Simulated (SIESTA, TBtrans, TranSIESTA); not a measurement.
# Green-function transport: 5 atomic layers of ZnSe(001), Se-terminated, between Al(100) leads, part 2 of 5

Which level of theory is enough for the transmission of 5 atomic layers of ZnSe(001), Se-terminated, between Al(100) leads? The current runs along the third cell vector; the first and last atoms are layers of the leads.

SIESTA 5.4.2, TranSIESTA 5.4.2 and TBtrans 5.4.2; PBE, numerical atomic orbitals (DZP), PseudoDojo norm-conserving files converted to PSML; other levels are named step by step (the session's first sound run).

So far. Step 2 (The electrode): SIESTA lists orbital radii in bohr. The longest on the lead's atoms, 7.97 bohr, is 4.22 Å, so two such orbitals overlap up to 8.43 Å; the nearest atoms of layers two apart are 10.30 Å apart. The projectors of the pseudopotentials let the Hamiltonian reach a little farther than the overlap.

### Step 3. Self-consistent junction, 0 V, case PBE, DZP

This step: PBE, numerical atomic orbitals (DZP), PseudoDojo norm-conserving files converted to PSML; open system by non-equilibrium Green functions (TranSIESTA 5.4.2).

The scattering region is made self-consistent with the leads attached; the density comes from a contour in the complex plane, and the charge is free to flow in or out.

DEV.fdf

```
SystemLabel DEV
NumberOfAtoms 31
NumberOfSpecies 3
%block ChemicalSpeciesLabel
  1 13 Al
  2 34 Se
  3 30 Zn
%endblock ChemicalSpeciesLabel
LatticeConstant 1.0 Ang
%block LatticeVectors
  4.040000 0.000000 0.000000
  0.000000 4.040000 0.000000
  0.000000 0.000000 32.915757
%endblock LatticeVectors
AtomicCoordinatesFormat Ang
%block AtomicCoordinatesAndAtomicSpecies
  0.000000 0.000000 1.010000 1
  2.020000 2.020000 1.010000 1
  2.020000 0.000000 3.030000 1
  0.000000 2.020000 3.030000 1
  0.000000 0.000000 5.050000 1
  2.020000 2.020000 5.050000 1
  2.020000 0.000000 7.070000 1
  0.000000 2.020000 7.070000 1
  0.000000 0.000000 9.090000 1
  2.020000 2.020000 9.090000 1
  2.020000 0.000000 11.110000 1
  0.000000 2.020000 11.110000 1
  0.000000 0.000000 12.565919 2
  2.020000 0.000000 14.006899 3
  2.020000 2.020000 15.447879 2
  0.000000 2.020000 16.888859 3
  0.000000 0.000000 18.329838 2
  2.020000 0.000000 19.785757 1
  0.000000 2.020000 19.785757 1
  0.000000 0.000000 21.805757 1
  2.020000 2.020000 21.805757 1
  2.020000 0.000000 23.825757 1
  0.000000 2.020000 23.825757 1
  0.000000 0.000000 25.845757 1
  2.020000 2.020000 25.845757 1
  2.020000 0.000000 27.865757 1
  0.000000 2.020000 27.865757 1
  0.000000 0.000000 29.885757 1
  2.020000 2.020000 29.885757 1
  2.020000 0.000000 31.905757 1
  0.000000 2.020000 31.905757 1
%endblock AtomicCoordinatesAndAtomicSpecies
XC.Functional GGA
XC.Authors PBE
PAO.BasisSize DZP
PAO.EnergyShift 0.01 Ry
PAO.SplitNorm 0.15
Mesh.Cutoff 300 Ry
ElectronicTemperature 300 K
Spin non-polarized
MaxSCFIterations 200
SCF.MustConverge true
SCF.DM.Tolerance 0.002
SCF.H.Tolerance 0.03 eV
TS.SCF.DM.Tolerance 0.0001
TS.SCF.H.Tolerance 2.205e-04 Ry
SCF.Mixer.Method Pulay
SCF.Mixer.Weight 0.05
SCF.Mixer.History 10
WriteMullikenPop 1
%block kgrid.MonkhorstPack
  6 0 0 0.0
  0 6 0 0.0
  0 0 2 0.0
%endblock kgrid.MonkhorstPack
%block TS.Elecs
  Left
  Right
%endblock TS.Elecs
%block TS.Elec.Left
  HS ELEC.TSHS
  DM-init bulk
  chemical-potential Left
  semi-inf-direction -A3
  electrode-position 1
  bulk true
  Eta 0.0001 eV
  Out-of-core true
  tbt.Out-of-core false
%endblock TS.Elec.Left
%block TS.Elec.Right
  HS ELEC.TSHS
  DM-init bulk
  chemical-potential Right
  semi-inf-direction +A3
  electrode-position end -1
  bulk true
  Eta 0.0001 eV
  Out-of-core true
  tbt.Out-of-core false
%endblock TS.Elec.Right
%block TS.ChemPots
  Left
  Right
%endblock TS.ChemPots
%block TS.ChemPot.Left
  mu V/2
  contour.eq
    begin
      C-Left
      T-Left
    end
%endblock TS.ChemPot.Left
%block TS.Contour.C-Left
  part circle
  from -150.0 eV + V/2 to -10 kT + V/2
  points 40
  method g-legendre
%endblock TS.Contour.C-Left
%block TS.Contour.T-Left
  part tail
  from prev to inf
  points 10
  method g-fermi
%endblock TS.Contour.T-Left
%block TS.ChemPot.Right
  mu -V/2
  contour.eq
    begin
      C-Right
      T-Right
    end
%endblock TS.ChemPot.Right
%block TS.Contour.C-Right
  part circle
  from -150.0 eV - V/2 to -10 kT - V/2
  points 40
  method g-legendre
%endblock TS.Contour.C-Right
%block TS.Contour.T-Right
  part tail
  from prev to inf
  points 10
  method g-fermi
%endblock TS.Contour.T-Right
TS.Elecs.Neglect.Principal true
TS.Contours.Eq.Pole 2.5 eV
%block TS.Contours.nEq
  neq
%endblock TS.Contours.nEq
%block TS.Contour.nEq.neq
  part line
  from -|V|/2 - 5 kT to |V|/2 + 5 kT
  delta 0.02 eV
  method mid-rule
%endblock TS.Contour.nEq.neq
Diag.ParallelOverK true
SaveElectrostaticPotential true
DM.UseSaveDM true
SolutionMethod transiesta
TS.Voltage 0 eV
TS.SCF.dQ.Converge false
TS.Contours.nEq.Eta 0.005 eV
```

On the command line:

```
> OMP_NUM_THREADS=1 mpirun -n 4 siesta DEV.fdf > dzp.scf0.out
```

The log of the run:

```text
[set-up: chosen lines alone; mixer, timer, moment and ruler lines and repeats of a warning are left out throughout]
                           *  WELCOME TO SIESTA  *
reinit: Reading from file DEV.fdf
reinit: System Label: DEV
Semicore shell(s) with 10 electrons included in the valence for Se
Semicore shell(s) with  8 electrons included in the valence for Zn
# WARNING: This information might be incomplete!
siesta: System type = bulk
initatomlists: Number of atoms, orbitals, and projectors:     31   430   558
redata: Spin configuration                          = none
redata: Mesh Cutoff                                 =   300.0000 Ry
redata: Max. number of SCF Iter                     =      200
Total number of electrons:   166.000000
siesta: k-grid: Number of k-points = 46
Electrode: Left has very few k-points in the semi-infinite direction, at least 20 is recommended.
ts: Voltage                                         =    0.0000 Volts
ts: Electronic temperature                          =  300.000000 K
ts: Solution method                                 =    BTD
ts:           >> Electrodes <<
ts: >> Left
ts:   Semi-infinite direction for electrode         = negative wrt. E3
ts:   Chemical shift                                =    0.000000 eV
ts:   Electronic temperature                        =  300.000000 K
ts:   Bulk H, S in electrode region                 =    T
ts: >> Right
ts:   Semi-infinite direction for electrode         = positive wrt. E3
ts:   Chemical shift                                =    0.000000 eV
ts:   Electronic temperature                        =  300.000000 K
ts:   Bulk H, S in electrode region                 =    T
ts:            >> Residual contour <<
ts:    Number of poles                              =   16
ts:          >> Equilibrium contour <<
 Left principal cell is perfect!
 Right principal cell is perfect!
Attempting to read DM, EDM from TSDE file... Failed...
Attempting to read DM from file... Failed...
transiesta: Initialization run using siesta
InitMesh: MESH = 48 x 48 x 360 = 829440
InitMesh: Mesh cutoff (required, used) =   300.000   330.597 Ry
[...]
iscf     Eharris(eV)        E_KS(eV)     FreeEng(eV)     dDmax    Ef(eV) dHmax(eV)
   scf:    1     3894.775835   -14006.649130   -14006.678317  1.955798 -2.631346**********
   scf:    2   195456.459623    36691.289949    36691.281760 37.948218-29.549266**********
   scf:    3   -42653.873006   -14661.287304   -14661.315101 35.955532 -8.266564**********
   scf:    4     1083.182584   -18336.263071   -18336.289780  4.068351  0.038204750.871186
   scf:    5   -23505.340848   -21306.222703   -21306.256903  0.507433 -2.179993452.063811
   scf:    6   -21791.867751   -22794.217226   -22794.245264  0.824768 -5.435645124.229407
   scf:    7   -22894.421343   -22900.483811   -22900.510162  0.339180 -4.647334  8.214321
   scf:    8   -22868.014286   -22888.839920   -22888.866689  0.070496 -4.444129 43.163731
   scf:    9   -22889.077213   -22891.558578   -22891.584523  0.155022 -4.785599 30.914745
   scf:   10   -22893.417591   -22892.513161   -22892.539207  0.017190 -4.805261 28.658378
   scf:   11   -22895.537858   -22894.390048   -22894.415614  0.030408 -4.727687 30.903969
   scf:   12   -22893.768671   -22894.081120   -22894.106682  0.003221 -4.729533 31.451005
   scf:   13   -22900.280509   -22901.293157   -22901.320020  0.186375 -4.864869  3.874169
   scf:   14   -22901.497999   -22901.467278   -22901.494338  0.024692 -4.810221  1.974846
   scf:   15   -22901.261777   -22901.431698   -22901.458172  0.032763 -4.842525  1.114585
   scf:   16   -22901.123383   -22901.406424   -22901.433862  0.049153 -4.843870  3.726243
   scf:   17   -22901.502609   -22901.459469   -22901.486797  0.010111 -4.836999  2.480642
   scf:   18   -22901.166559   -22901.431331   -22901.458223  0.043143 -4.849560  3.088479
   scf:   19   -22901.511495   -22901.507885   -22901.535173  0.024710 -4.862728  0.098887
   scf:   20   -22901.507521   -22901.507833   -22901.535080  0.001924 -4.867865  0.174307
   scf:   21   -22901.507605   -22901.507744   -22901.534971  0.000412 -4.870368  0.237361
   scf:   22   -22901.508235   -22901.508109   -22901.535351  0.002823 -4.872725  0.049380
   scf:   23   -22901.508129   -22901.508128   -22901.535371  0.000455 -4.872988  0.006812
SCF Convergence by DM+H criterion
max |DM_out - DM_in|         :     0.0004552672
max |H_out - H_in|      (eV) :     0.0068119804
SCF cycle converged after 23 iterations
[...]
*  WELCOME TO TRANSIESTA  *
[...]
transiesta: Initializing bulk DM in electrodes.
[...]
transiesta: Charge distribution, target =    166.00000
Total charge                  [Q]  :    165.93372
Device                        [D]  :    115.81817
Left                          [E1] :    21.60729
Left                 / device [C1] :     2.17592
Right                         [E2] :    21.60729
Right                / device [C2] :     2.33234
Other                         [O]  :      2.39271
Excess charge                [dQ]  : -6.62823E-02
ts-q:         D        E1        C1        E2        C2         dQ
[... further lines left out ...]
ts-q:   115.834    21.607     2.215    21.607     2.347  0.336E-02
ts-scf:   21   -23416.209187   -23416.210059   -23416.210059  0.000079 -4.872988  0.013124
ts-q:   115.834    21.607     2.215    21.607     2.347  0.335E-02
ts-scf:   22   -23416.209658   -23416.209864   -23416.209864  0.000029 -4.872988  0.011407
ts-q:   115.834    21.607     2.215    21.607     2.347  0.292E-02
ts-scf:   23   -23416.199308   -23416.204798   -23416.204798  0.000167 -4.872988  0.004310
ts-q:   115.834    21.607     2.215    21.607     2.347  0.293E-02
ts-scf:   24   -23416.204689   -23416.204739   -23416.204739  0.000052 -4.872988  0.006297
ts-q:   115.834    21.607     2.215    21.607     2.347  0.305E-02
ts-scf:   25   -23416.207780   -23416.206198   -23416.206198  0.000041 -4.872988  0.007334
ts-q:   115.834    21.607     2.215    21.607     2.347  0.286E-02
ts-scf:   26   -23416.201480   -23416.203932   -23416.203932  0.000105 -4.872988  0.006224
ts-q:   115.834    21.607     2.215    21.607     2.347  0.294E-02
ts-scf:   27   -23416.205881   -23416.204867   -23416.204867  0.000042 -4.872988  0.008500
ts-q:   115.834    21.607     2.215    21.607     2.347  0.291E-02
ts-scf:   28   -23416.204849   -23416.204874   -23416.204874  0.000089 -4.872988  0.007304
ts-q:   115.834    21.607     2.215    21.607     2.347  0.285E-02
ts-scf:   29   -23416.203621   -23416.204277   -23416.204277  0.000018 -4.872988  0.005601
ts-q:   115.834    21.607     2.215    21.607     2.347  0.266E-02
ts-scf:   30   -23416.200082   -23416.202272   -23416.202272  0.000052 -4.872988  0.007386
ts-q:   115.834    21.607     2.215    21.607     2.347  0.274E-02
ts-scf:   31   -23416.204349   -23416.203270   -23416.203270  0.000070 -4.872988  0.005074
ts-q:   115.834    21.607     2.215    21.607     2.347  0.276E-02
ts-scf:   32   -23416.203330   -23416.203294   -23416.203294  0.000017 -4.872988  0.002686
SCF Convergence by DM+H criterion
max |DM_out - DM_in|         :     0.0000174127
max |H_out - H_in|      (eV) :     0.0026861136
     Q(TS) - Q(dev)          :     0.0027554540
SCF cycle converged after 32 iterations
[...]
siesta: E_KS(eV) =           -22901.3069
[...]
Max    3.019078    constrained
[...]
Max    3.019078    constrained
[...]
transiesta: Charge distribution, target =    166.00000
Total charge                  [Q]  :    166.00276
Device                        [D]  :    115.83389
Left                          [E1] :    21.60729
Left                 / device [C1] :     2.21494
Right                         [E2] :    21.60729
Right                / device [C2] :     2.34663
Other                         [O]  :      2.39271
Excess charge                [dQ]  :  2.75545E-03
[...]
siesta: Final energy (eV):
siesta:  Band Struct. =   -4477.260426
siesta:       Kinetic =   12078.609093
siesta:       Hartree =   51394.304767
siesta:         Edftu =       0.000000
siesta:       Eso     =       0.000000
siesta:    Ext. field =       0.000000
siesta:         Exch. =   -3695.476813
siesta:         Corr. =    -278.804987
siesta:     Bulk bias =       0.000000
siesta:   Exch.-corr. =   -3974.281800
siesta:  Ion-electron = -115799.604574
siesta:       Ion-ion =   33399.665585
siesta:       Ekinion =       0.000000
siesta: D3 dispersion =       0.000000
siesta:         Total =  -22901.306930
ts:         E-dN  =       0.000000
ts:     Band Stru =   -4054.933888
ts:       Kinetic =   11723.627633
ts:      Ion-elec = -115959.519478
ts:         Total =  -23416.203294
siesta:         Fermi =      -4.872988
siesta: Atomic forces (eV/Ang):
siesta:      1   -0.000000    0.000000   -0.000606
siesta:      2   -0.000000    0.000000   -0.000660
siesta:      3   -0.000001   -0.000000   -0.009862
siesta:      4    0.000001    0.000002   -0.008487
siesta:      5   -0.000004   -0.000019    0.006406
siesta:      6   -0.000012   -0.000047    0.050038
siesta:      7   -0.000034   -0.000051   -0.110902
siesta:      8    0.000052    0.000109   -0.153806
siesta:      9   -0.000001    0.000002   -0.280178
siesta:     10   -0.000000    0.000000    0.461104
siesta:     11   -0.000000    0.000007   -2.366586
siesta:     12    0.000001    0.000019   -1.969750
siesta:     13   -0.000000   -0.000022    3.013805
siesta:     14    0.000001    0.000004    0.690800
siesta:     15    0.000000   -0.000004    0.000051
siesta:     16    0.000002   -0.000016   -0.695707
siesta:     17   -0.000003   -0.000015   -3.019078
siesta:     18    0.000000    0.000002    1.981884
siesta:     19    0.000000    0.000025    2.371463
siesta:     20   -0.000000    0.000002    0.270817
siesta:     21    0.000000    0.000000   -0.493456
siesta:     22   -0.000000    0.000001    0.003186
siesta:     23    0.000000    0.000002    0.008847
siesta:     24   -0.000002    0.000015    0.158092
siesta:     25   -0.000002    0.000025    0.018776
siesta:     26    0.000002   -0.000021    0.021118
siesta:     27    0.000001   -0.000023    0.007965
siesta:     28    0.000000    0.000001    0.014938
siesta:     29   -0.000000   -0.000000    0.015656
siesta:     30   -0.000000    0.000000    0.002240
siesta:     31   -0.000000    0.000000    0.002220
siesta: ----------------------------------------
siesta:    Tot    0.000000    0.000000   -0.009671
[...]
WARNING: BASIS_ENTHALPY and BASIS_HARRIS_ENTHALPY files are deprecated. They will be removed in future releases.
[...]
Mulliken Atomic Populations:
Atom #   charge [q] valence [e]  Species
     1     0.000000    3.000000  Al
     2     0.000000    3.000000  Al
     3    -0.000489    3.000489  Al
     4    -0.000354    3.000354  Al
     5     0.004926    2.995074  Al
     6     0.005879    2.994121  Al
     7     0.042693    2.957307  Al
     8     0.036228    2.963772  Al
     9    -0.002470    3.002470  Al
    10     0.041306    2.958694  Al
    11    -0.341129    3.341129  Al
    12    -0.225785    3.225785  Al
    13     0.124837   15.875163  Se
    14     0.552131   19.447869  Zn
    15    -0.477956   16.477956  Se
    16     0.552353   19.447647  Zn
    17     0.124680   15.875320  Se
    18    -0.225042    3.225042  Al
    19    -0.340914    3.340914  Al
    20     0.022480    2.977520  Al
    21     0.055148    2.944852  Al
    22     0.017890    2.982110  Al
    23     0.007794    2.992206  Al
    24     0.009519    2.990481  Al
    25     0.010981    2.989019  Al
    26     0.001580    2.998420  Al
    27     0.001390    2.998610  Al
    28    -0.000216    3.000216  Al
    29    -0.000217    3.000217  Al
    30    -0.000000    3.000000  Al
    31    -0.000000    3.000000  Al
--------------------
 Total    -0.002755
[...]
Job completed
Job completed
```

The job ended after 9.8 min (4 MPI ranks of Arm Neoverse V1, shared host; peak memory 1.9 GiB).

Numbers from this step:

| Property | Result |
| --- | --- |
| orbitals | 430 |
| excess charge of the open region | 0.00276 e |

The open region is not held to a fixed charge; it ends 0.0028 electron over neutrality, which is small. The largest force on an atom between the electrode layers and over 3 Å from them is 3.0 eV/Å, so this geometry lies far from its minimum at this level.

(Continued in part 3 of 5.)

[Logs are printed without paths, hosts, clocks, repeated set-up lines and the standing remarks that a program may print on its own settings, such as how far it seeks lower states.]

[Hosts, paths, dates, database ids (printed as entryN), source tags and the programs' standing remarks are cut or masked in the printed files.]

[The hand estimate by Mott's formula is printed only where it lies within 25 % of the full integral.]
